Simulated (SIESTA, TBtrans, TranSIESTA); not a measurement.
# 3 layers of Al in Nb(110), on the host's in-plane sites (partly relaxed at zero bias, lead layers held): electron transport, part 3 of 4

Aim: how much does the transmission of 3 layers of Al in Nb(110), on the host's in-plane sites (partly relaxed at zero bias, lead layers held) hang on the level of theory, and what does each level cost? The current runs along the third cell vector; the first and last atoms are layers of the leads.

SIESTA 5.4.2, TranSIESTA 5.4.2 and TBtrans 5.4.2; PBE, numerical atomic orbitals (DZP), PseudoDojo norm-conserving files converted to PSML; periodic bulk run (the session's first sound run).

So far, transmission at the Fermi level: step 5 (T(E) at 0 V, case PBE, DZP) 0.684. Also open channels of the lead: step 5 1.89.

### Step 6. The junction at zero bias

This step: PBE, numerical atomic orbitals (TZP), PseudoDojo norm-conserving files converted to PSML; open system by non-equilibrium Green functions (TranSIESTA 5.4.2).

Changed here: basis TZP, energy shift 0.002 Ry. A smaller basis is cheaper as a rule and a larger one more complete; the conductance shows what that is worth. The electrode was run again at this level first.

Input file DEV.fdf:

```
SystemLabel DEV
NumberOfAtoms 16
NumberOfSpecies 2
%block ChemicalSpeciesLabel
  1 41 Nb
  2 13 Al
%endblock ChemicalSpeciesLabel
LatticeConstant 1.0 Ang
%block LatticeVectors
  3.320000 0.000000 0.000000
  1.660000 2.347595 0.000000
  0.000000 0.000000 36.863912
%endblock LatticeVectors
AtomicCoordinatesFormat Ang
%block AtomicCoordinatesAndAtomicSpecies
  0.000000 0.000000 1.173797 1
  1.660000 0.000000 3.521392 1
  0.000000 0.000000 5.868986 1
  1.660000 0.000000 8.216581 1
  0.000000 0.000000 10.560609 1
  1.660000 0.000000 12.859435 1
  0.000000 0.000000 15.107590 2
  1.660000 0.000000 17.257872 2
  0.000000 0.000000 19.408862 2
  1.660000 0.000000 21.656208 1
  0.000000 0.000000 23.953881 1
  1.660000 0.000000 26.297213 1
  0.000000 0.000000 28.647331 1
  1.660000 0.000000 30.994926 1
  0.000000 0.000000 33.342520 1
  1.660000 0.000000 35.690115 1
%endblock AtomicCoordinatesAndAtomicSpecies
XC.Functional GGA
XC.Authors PBE
PAO.BasisSize TZP
PAO.EnergyShift 0.002 Ry
PAO.SplitNorm 0.15
Mesh.Cutoff 300 Ry
ElectronicTemperature 300 K
Spin non-polarized
MaxSCFIterations 200
SCF.MustConverge true
SCF.DM.Tolerance 0.002
SCF.H.Tolerance 0.03 eV
TS.SCF.DM.Tolerance 0.0001
TS.SCF.H.Tolerance 2.205e-04 Ry
SCF.Mixer.Method Pulay
SCF.Mixer.Weight 0.05
SCF.Mixer.History 10
WriteMullikenPop 1
%block kgrid.MonkhorstPack
  8 0 0 0.0
  0 10 0 0.0
  0 0 2 0.0
%endblock kgrid.MonkhorstPack
%block TS.Elecs
  Left
  Right
%endblock TS.Elecs
%block TS.Elec.Left
  HS ELEC.TSHS
  DM-init bulk
  chemical-potential Left
  semi-inf-direction -A3
  electrode-position 1
  bulk true
  Eta 0.0001 eV
  Out-of-core true
  tbt.Out-of-core false
%endblock TS.Elec.Left
%block TS.Elec.Right
  HS ELEC.TSHS
  DM-init bulk
  chemical-potential Right
  semi-inf-direction +A3
  electrode-position end -1
  bulk true
  Eta 0.0001 eV
  Out-of-core true
  tbt.Out-of-core false
%endblock TS.Elec.Right
%block TS.ChemPots
  Left
  Right
%endblock TS.ChemPots
%block TS.ChemPot.Left
  mu V/2
  contour.eq
    begin
      C-Left
      T-Left
    end
%endblock TS.ChemPot.Left
%block TS.Contour.C-Left
  part circle
  from -80.0 eV + V/2 to -10 kT + V/2
  points 40
  method g-legendre
%endblock TS.Contour.C-Left
%block TS.Contour.T-Left
  part tail
  from prev to inf
  points 10
  method g-fermi
%endblock TS.Contour.T-Left
%block TS.ChemPot.Right
  mu -V/2
  contour.eq
    begin
      C-Right
      T-Right
    end
%endblock TS.ChemPot.Right
%block TS.Contour.C-Right
  part circle
  from -80.0 eV - V/2 to -10 kT - V/2
  points 40
  method g-legendre
%endblock TS.Contour.C-Right
%block TS.Contour.T-Right
  part tail
  from prev to inf
  points 10
  method g-fermi
%endblock TS.Contour.T-Right
TS.Elecs.Neglect.Principal true
TS.Contours.Eq.Pole 2.5 eV
%block TS.Contours.nEq
  neq
%endblock TS.Contours.nEq
%block TS.Contour.nEq.neq
  part line
  from -|V|/2 - 5 kT to |V|/2 + 5 kT
  delta 0.02 eV
  method mid-rule
%endblock TS.Contour.nEq.neq
Diag.ParallelOverK true
SaveElectrostaticPotential true
DM.UseSaveDM true
SolutionMethod transiesta
TS.Voltage 0 eV
TS.SCF.dQ.Converge false
TS.Contours.nEq.Eta 0.005 eV
```

On the command line:

```
> OMP_NUM_THREADS=1 mpirun -n 4 siesta DEV.fdf > long.scf0.out
```

Output:

```text
[...]
initatomlists: Number of atoms, orbitals, and projectors:     16   376   288
siesta: k-grid: Number of k-points = 93
ts: Voltage                                         =    0.0000 Volts
Attempting to read DM, EDM from TSDE file... Failed...
Attempting to read DM from file... Failed...
InitMesh: MESH = 30 x 30 x 400 = 360000
[...]
iscf     Eharris(eV)        E_KS(eV)     FreeEng(eV)     dDmax    Ef(eV) dHmax(eV)
[...]
ts-scf:   15    17012.262901    17012.263109    17012.263109  0.000075 -7.135812  0.106961
ts-q:     0.016    51.324    -0.034    51.324    -0.027 -0.747E+02
ts-scf:   16    17012.263008    17012.263214    17012.263214  0.000065 -7.135812  0.102431
ts-q:     0.016    51.324    -0.034    51.324    -0.027 -0.747E+02
ts-scf:   17    17012.261575    17012.265306    17012.265306  0.001349 -7.135812  0.000091
ts-q:     0.016    51.324    -0.034    51.324    -0.027 -0.747E+02
ts-scf:   18    17012.265306    17012.265306    17012.265306  0.000000 -7.135812  0.000087
[...]
SCF Convergence by DM+H criterion
max |DM_out - DM_in|         :     0.0000000335
max |H_out - H_in|      (eV) :     0.0000867423
     Q(TS) - Q(dev)          :   -74.7207974638
SCF cycle converged after 18 iterations
Total charge                  [Q]  :    103.27920
Excess charge                [dQ]  : -7.47208E+01
siesta:         Total =   22630.931594
siesta:         Fermi =      -7.135812
Job completed
```

It took 12 min on 4 MPI ranks of Arm Neoverse V1, shared host; peak memory 2 GiB.

The run finished with changed settings (basis = "TZP" and shift = 0.002); it serves as a test.

The cycle met its tolerances with 75 electrons missing, so this case is not a sound solution and its transmission is not used. The charge balance is the check that shows it.

Side by side:

```csv
quantity,this run,sound run,difference
orbitals,376,286,90
excess charge of the open region (e),-74.7,-1.610e-4,-74.7
```

The two runs differ clearly in the excess charge of the open region: -74.7 e against -1.6e-4 e.

### Step 7. Self-consistent junction, 0 V, case energy shift 0.02 Ry

This step: PBE, numerical atomic orbitals (DZP), PseudoDojo norm-conserving files converted to PSML; open system by non-equilibrium Green functions (TranSIESTA 5.4.2).

Changed here: energy shift 0.02 Ry. The energy shift sets how far the orbitals reach: a smaller one gives longer tails, which matter for tunnelling. The electrode was run again at this level first.

DEV.fdf: that of step 6 with these lines changed.

```diff
@@ -34,4 +34,4 @@
 XC.Authors PBE
-PAO.BasisSize TZP
-PAO.EnergyShift 0.002 Ry
+PAO.BasisSize DZP
+PAO.EnergyShift 0.02 Ry
 PAO.SplitNorm 0.15
```

On the command line:

```
> OMP_NUM_THREADS=1 mpirun -n 4 siesta DEV.fdf > short.scf0.out
```

Output:

```text
[...]
initatomlists: Number of atoms, orbitals, and projectors:     16   286   288
siesta: k-grid: Number of k-points = 93
ts: Voltage                                         =    0.0000 Volts
Attempting to read DM, EDM from TSDE file... Failed...
Attempting to read DM from file... Failed...
InitMesh: MESH = 30 x 30 x 400 = 360000
[...]
iscf     Eharris(eV)        E_KS(eV)     FreeEng(eV)     dDmax    Ef(eV) dHmax(eV)
[...]
ts-scf:   37   -27799.785985   -27799.791661   -27799.791661  0.000093 -4.106083  0.010132
[...]
ts-scf:   39   -27799.782221   -27799.784608   -27799.784608  0.000119 -4.106083  0.002794
ts-q:    72.979    50.984     1.033    50.984     1.004 -0.165E-03
ts-scf:   40   -27799.788124   -27799.786361   -27799.786361  0.000057 -4.106083  0.002683
[...]
SCF Convergence by DM+H criterion
max |DM_out - DM_in|         :     0.0000573078
max |H_out - H_in|      (eV) :     0.0026827493
     Q(TS) - Q(dev)          :    -0.0001652118
SCF cycle converged after 40 iterations
Total charge                  [Q]  :    177.99983
Excess charge                [dQ]  : -1.65212E-04
siesta:         Total =  -22205.451790
siesta:         Fermi =      -4.106083
Job completed
```

Elapsed: 5 min, on 4 MPI ranks; peak memory 1 GiB.

The open region is not held to a fixed charge; it ends 1.6e-4 electron under neutrality, which is small. The largest force on an atom between the electrode layers and over 3 Å from them is 0.59 eV/Å.

### Step 8. T(E) at 0 V, case energy shift 0.02 Ry

This step: PBE, numerical atomic orbitals (DZP), PseudoDojo norm-conserving files converted to PSML; open system by non-equilibrium Green functions (TBtrans 5.4.2).

Input file TBT.fdf:

```
TS.Voltage 0 eV
%block TBT.k
  16 0 0 0.0
  0 18 0 0.0
  0 0 1 0.0
%endblock TBT.k
%block TBT.Contour.line
  from -1.02 eV to 1.02 eV
  delta 0.04 eV
  method mid-rule
%endblock TBT.Contour.line
TBT.T.Bulk true
TBT.DOS.Gf true
TBT.T.Eig 0
TBT.Elecs.Eta 0.0001 eV
%include DEV.fdf
```

On the command line:

```
> OMP_NUM_THREADS=1 mpirun -n 4 tbtrans TBT.fdf > short.tbt0.out
```

Output:

```text
[set-up: chosen lines alone; mixer, timer, moment and ruler lines and repeats of a warning are left out throughout]
                           *  WELCOME TO TBtrans  *
reinit: Reading from file TBT.fdf
reinit: System Label: DEV
tbt: Number of transport k-points = 146
tbt: Electronic temperature (reference)             =  300.0000 K
tbt: No applied bias
tbt:           >> Electrodes <<
tbt: >> Left
tbt:   Chemical shift                               =    0.000000 eV
tbt:   Electronic temperature                       =  300.000000 K
[...]
tbt:   Electronic temperature                       =  300.000000 K
tbt:   Electrode self-energy imaginary Eta          =  0.1000E-03 eV
ts:              >> TBtrans contour <<
 Left principal cell is perfect!
 Right principal cell is perfect!
Region (8): [A]-device
  [ 5 -- 12 ]
  [ 1 -- 4 ]
  [ 5 -- 8 ]
  [ 13 -- 16 ]
  [ 10 -- 12 ]
Region (3): [TRI] device region
tbt: [memory] sum of electrode and sparse: 7.851 MB
tbt: Estimated file size of DEV.TBT.nc: 8.219 MB
[...]
Currents (ensure entire Fermi function window):
Left -> Right, V [V] / I [A]:  0.00000     V /  0.00000     A
Left -> Right, V [V] / P [W]:  0.00000     V /  0.00000     W
```

The job ended after 89 s (4 MPI ranks; peak memory 0.2 GiB).

One spin. Table of transmission by energy, zero at the Fermi level:

```csv
energy (eV),transmission
-1.000,0.371
-0.920,0.380
-0.880,0.393
-0.800,0.369
-0.720,0.384
-0.640,0.385
-0.600,0.412
-0.520,0.470
-0.440,0.531
-0.360,0.585
-0.320,0.626
-0.240,0.692
-0.160,0.749
-0.120,0.760
-0.040,0.709
0.000,0.691
0.040,0.663
0.120,0.616
0.160,0.595
0.240,0.530
0.320,0.514
0.360,0.490
0.440,0.400
0.520,0.371
0.600,0.340
0.640,0.326
0.720,0.323
0.800,0.333
0.880,0.327
0.920,0.325
1.000,0.318
```

The conductance is 0.689 G0, 0.68 % over that of the case PBE, DZP. By hand: Mott's formula S = −(π²k²T/3e) d ln T/dE has the factor 7.33 µV/K × eV at 300 K; T(−0.05 eV) = 0.7169 and T(+0.05 eV) = 0.6581 give a slope of -0.855 per eV and S ≈ 6.26 µV/K, against 6.16 from the full integral. Per area that is a resistance of 0.00146 Ω µm², or 0.935 fΩ m² once the contact resistance of the lead's 1.914 channels (thermal mean) is taken off.

### Step 9. The junction at zero bias, case basis SZP

This step: PBE, numerical atomic orbitals (SZP), PseudoDojo norm-conserving files converted to PSML; open system by non-equilibrium Green functions (TranSIESTA 5.4.2).

Changed here: basis SZP. A smaller basis is cheaper as a rule and a larger one more complete; the conductance shows what that is worth. The electrode was run again at this level first.

DEV.fdf: that of step 7 with these lines changed.

```diff
@@ -34,4 +34,4 @@
 XC.Authors PBE
-PAO.BasisSize DZP
-PAO.EnergyShift 0.02 Ry
+PAO.BasisSize SZP
+PAO.EnergyShift 0.01 Ry
 PAO.SplitNorm 0.15
```

On the command line:

```
> OMP_NUM_THREADS=1 mpirun -n 4 siesta DEV.fdf > szp.scf0.out
```

Output:

```text
[...]
initatomlists: Number of atoms, orbitals, and projectors:     16   196   288
siesta: k-grid: Number of k-points = 93
ts: Voltage                                         =    0.0000 Volts
Attempting to read DM, EDM from TSDE file... Failed...
Attempting to read DM from file... Failed...
InitMesh: MESH = 30 x 30 x 400 = 360000
[...]
iscf     Eharris(eV)        E_KS(eV)     FreeEng(eV)     dDmax    Ef(eV) dHmax(eV)
[...]
ts-scf:   32   -27800.786133   -27800.786272   -27800.786272  0.000128 -5.257098  0.007924
[...]
ts-scf:   34   -27800.792392   -27800.790460   -27800.790460  0.000120 -5.257098  0.001770
ts-q:    73.450    51.432     0.566    51.432     0.552 -0.675E-04
ts-scf:   35   -27800.790484   -27800.790481   -27800.790481  0.000023 -5.257098  0.000943
[...]
SCF Convergence by DM+H criterion
max |DM_out - DM_in|         :     0.0000232763
max |H_out - H_in|      (eV) :     0.0009426718
     Q(TS) - Q(dev)          :    -0.0000674713
SCF cycle converged after 35 iterations
Total charge                  [Q]  :    177.99993
Excess charge                [dQ]  : -6.74713E-05
siesta:         Total =  -22210.499417
siesta:         Fermi =      -5.257098
Job completed
```

The job ended after 2.9 min (4 MPI ranks; peak memory 1 GiB).

The open region is not held to a fixed charge; it ends 6.8e-5 electron under neutrality, which is small. The largest force on an atom between the electrode layers and over 3 Å from them is 0.84 eV/Å.

### Step 10. T(E) at 0 V, case basis SZP

This step: PBE, numerical atomic orbitals (SZP), PseudoDojo norm-conserving files converted to PSML; open system by non-equilibrium Green functions (TBtrans 5.4.2).

TBT.fdf is that of step 8.

On the command line:

```
> OMP_NUM_THREADS=1 mpirun -n 4 tbtrans TBT.fdf > szp.tbt0.out
```

Output:

```text
[set-up: chosen lines alone; mixer, timer, moment and ruler lines and repeats of a warning are left out throughout]
                           *  WELCOME TO TBtrans  *
reinit: Reading from file TBT.fdf
reinit: System Label: DEV
tbt: Number of transport k-points = 146
tbt: Electronic temperature (reference)             =  300.0000 K
tbt: No applied bias
tbt:           >> Electrodes <<
tbt: >> Left
tbt:   Chemical shift                               =    0.000000 eV
tbt:   Electronic temperature                       =  300.000000 K
[...]
tbt:   Chemical shift                               =    0.000000 eV
tbt:   Electronic temperature                       =  300.000000 K
tbt:   Electrode self-energy imaginary Eta          =  0.1000E-03 eV
ts:              >> TBtrans contour <<
 Left principal cell is perfect!
 Right principal cell is perfect!
Region (8): [A]-device
  [ 5 -- 12 ]
  [ 1 -- 4 ]
  [ 5 -- 8 ]
  [ 13 -- 16 ]
  [ 9 -- 12 ]
Region (3): [TRI] device region
tbt: [memory] sum of electrode and sparse: 5.166 MB
tbt: Estimated file size of DEV.TBT.nc: 5.662 MB
[...]
Currents (ensure entire Fermi function window):
Left -> Right, V [V] / I [A]:  0.00000     V /  0.00000     A
Left -> Right, V [V] / P [W]:  0.00000     V /  0.00000     W
```

It took 33 s on 4 MPI ranks; peak memory 0.2 GiB.

One spin. Table of transmission by energy, zero at the Fermi level:

energy (eV), transmission and a bar from the least value:
```
   -1.000      0.358 ###
   -0.920      0.385 #####
   -0.880      0.380 ####
   -0.800      0.350 ##
   -0.720      0.400 ######
   -0.640      0.386 #####
   -0.600      0.414 #######
   -0.520      0.486 ###########
   -0.440      0.537 ###############
   -0.360      0.601 ###################
   -0.320      0.639 ######################
   -0.240      0.699 ##########################
   -0.160      0.756 #############################
   -0.120      0.765 ##############################
   -0.040      0.715 ###########################
    0.000      0.689 #########################
    0.040      0.665 #######################
    0.120      0.611 ####################
    0.160      0.594 ###################
    0.240      0.528 ##############
    0.320      0.511 #############
    0.360      0.486 ###########
    0.440      0.406 ######
    0.520      0.375 ####
    0.600      0.351 ##
    0.640      0.332 #
    0.720      0.324 #
    0.800      0.333 #
    0.880      0.330 #
    0.920      0.327 #
    1.000      0.315
```

The conductance is 0.689 G0, 0.83 % over that of the case PBE, DZP. Per area that is a resistance of 0.00146 Ω µm², or 0.930 fΩ m² once the contact resistance of the lead's 1.902 channels (thermal mean) is taken off.

### Step 11. The junction at zero bias, case functional LDA

This step: LDA, numerical atomic orbitals (DZP), PseudoDojo norm-conserving files converted to PSML; open system by non-equilibrium Green functions (TranSIESTA 5.4.2).

Changed here: functional LDA. The functional moves the levels of the channel against the Fermi level. The electrode was run again at this level first.

DEV.fdf: that of step 9 with these lines changed.

```diff
@@ -32,5 +32,5 @@
 %endblock AtomicCoordinatesAndAtomicSpecies
-XC.Functional GGA
-XC.Authors PBE
-PAO.BasisSize SZP
+XC.Functional LDA
+XC.Authors PW92
+PAO.BasisSize DZP
 PAO.EnergyShift 0.01 Ry
```

On the command line:

```
> OMP_NUM_THREADS=1 mpirun -n 4 siesta DEV.fdf > lda.scf0.out
```

Output:

```text
[...]
initatomlists: Number of atoms, orbitals, and projectors:     16   286   288
siesta: k-grid: Number of k-points = 93
ts: Voltage                                         =    0.0000 Volts
Attempting to read DM, EDM from TSDE file... Failed...
Attempting to read DM from file... Failed...
InitMesh: MESH = 30 x 30 x 400 = 360000
[...]
iscf     Eharris(eV)        E_KS(eV)     FreeEng(eV)     dDmax    Ef(eV) dHmax(eV)
[...]
ts-scf:   24   -27846.595360   -27846.632724   -27846.632724  0.000291 -5.435363  0.077518
[...]
ts-scf:   26   -27846.655188   -27846.652960   -27846.652960  0.000066 -5.435363  0.011527
ts-q:    72.984    50.979     1.031    50.979     1.005 -0.222E-03
ts-scf:   27   -27846.650367   -27846.651676   -27846.651676  0.000038 -5.435363  0.002753
[...]
SCF Convergence by DM+H criterion
max |DM_out - DM_in|         :     0.0000380598
max |H_out - H_in|      (eV) :     0.0027533238
     Q(TS) - Q(dev)          :    -0.0002215865
SCF cycle converged after 27 iterations
Total charge                  [Q]  :    177.99978
Excess charge                [dQ]  : -2.21586E-04
siesta:         Total =  -22237.879651
siesta:         Fermi =      -5.435363
Job completed
```

It took 4.7 min on 4 MPI ranks; peak memory 1.1 GiB.

The open region is not held to a fixed charge; it ends 2.2e-4 electron under neutrality, which is small. The largest force on an atom between the electrode layers and over 3 Å from them is 0.65 eV/Å.

### Step 12. T(E) at 0 V, case functional LDA

This step: LDA, numerical atomic orbitals (DZP), PseudoDojo norm-conserving files converted to PSML; open system by non-equilibrium Green functions (TBtrans 5.4.2).

TBT.fdf is that of step 10.

On the command line:

```
> OMP_NUM_THREADS=1 mpirun -n 4 tbtrans TBT.fdf > lda.tbt0.out
```

Output:

```text
[set-up: chosen lines alone; mixer, timer, moment and ruler lines and repeats of a warning are left out throughout]
                           *  WELCOME TO TBtrans  *
reinit: Reading from file TBT.fdf
reinit: System Label: DEV
tbt: Number of transport k-points = 146
tbt: Electronic temperature (reference)             =  300.0000 K
tbt: No applied bias
tbt:           >> Electrodes <<
tbt: >> Left
tbt:   Chemical shift                               =    0.000000 eV
tbt:   Electronic temperature                       =  300.000000 K
[...]
tbt:   Chemical shift                               =    0.000000 eV
tbt:   Electronic temperature                       =  300.000000 K
tbt:   Electrode self-energy imaginary Eta          =  0.1000E-03 eV
ts:              >> TBtrans contour <<
 Left principal cell is perfect!
 Right principal cell is perfect!
Region (8): [A]-device
  [ 5 -- 12 ]
  [ 1 -- 4 ]
  [ 5 -- 8 ]
  [ 13 -- 16 ]
  [ 9 -- 12 ]
Region (3): [TRI] device region
tbt: [memory] sum of electrode and sparse: 9.594 MB
tbt: Estimated file size of DEV.TBT.nc: 8.219 MB
[...]
Currents (ensure entire Fermi function window):
Left -> Right, V [V] / I [A]:  0.00000     V /  0.00000     A
Left -> Right, V [V] / P [W]:  0.00000     V /  0.00000     W
```

Elapsed: 91 s, on 4 MPI ranks; peak memory 0.2 GiB.

One spin. The transmission by energy, zero at the Fermi level:

energy (eV), transmission and a bar from the least value:
```
   -1.000      0.373 ###
   -0.960      0.372 ###
   -0.880      0.393 ####
   -0.840      0.373 ###
   -0.800      0.360 ##
   -0.720      0.382 ####
   -0.680      0.420 ######
   -0.640      0.402 #####
   -0.560      0.438 ########
   -0.520      0.490 ###########
   -0.440      0.530 ##############
   -0.400      0.542 ###############
   -0.360      0.596 ##################
   -0.280      0.672 #######################
   -0.240      0.704 ##########################
   -0.200      0.746 ############################
   -0.120      0.768 ##############################
   -0.080      0.746 ############################
   -0.040      0.719 ###########################
    0.000      0.691 #########################
    0.040      0.673 ########################
    0.080      0.656 ######################
    0.120      0.628 #####################
    0.200      0.568 ################
    0.240      0.548 ###############
    0.280      0.543 ###############
    0.360      0.500 ############
    0.400      0.476 ##########
    0.440      0.407 #####
    0.520      0.376 ###
    0.560      0.365 ###
    0.640      0.338 #
    0.680      0.333 
    0.720      0.333 
    0.800      0.341 #
    0.840      0.342 #
    0.880      0.337 #
    0.960      0.335 #
    1.000      0.327
```

The conductance is 0.695 G0, 1.6 % over that of the case PBE, DZP. Per area that is a resistance of 0.00145 Ω µm², or 0.921 fΩ m² once the contact resistance of the lead's 1.911 channels (thermal mean) is taken off.

[end of part 3 of 4]

[Logs are printed without paths, hosts, clocks, repeated set-up lines and the standing remarks that a program may print on its own settings, such as how far it seeks lower states.]

[Hosts, paths, dates, database ids (printed as entryN), source tags and the programs' standing remarks are cut or masked in the printed files.]

[The hand estimate by Mott's formula is printed only where it lies within 25 % of the full integral.]
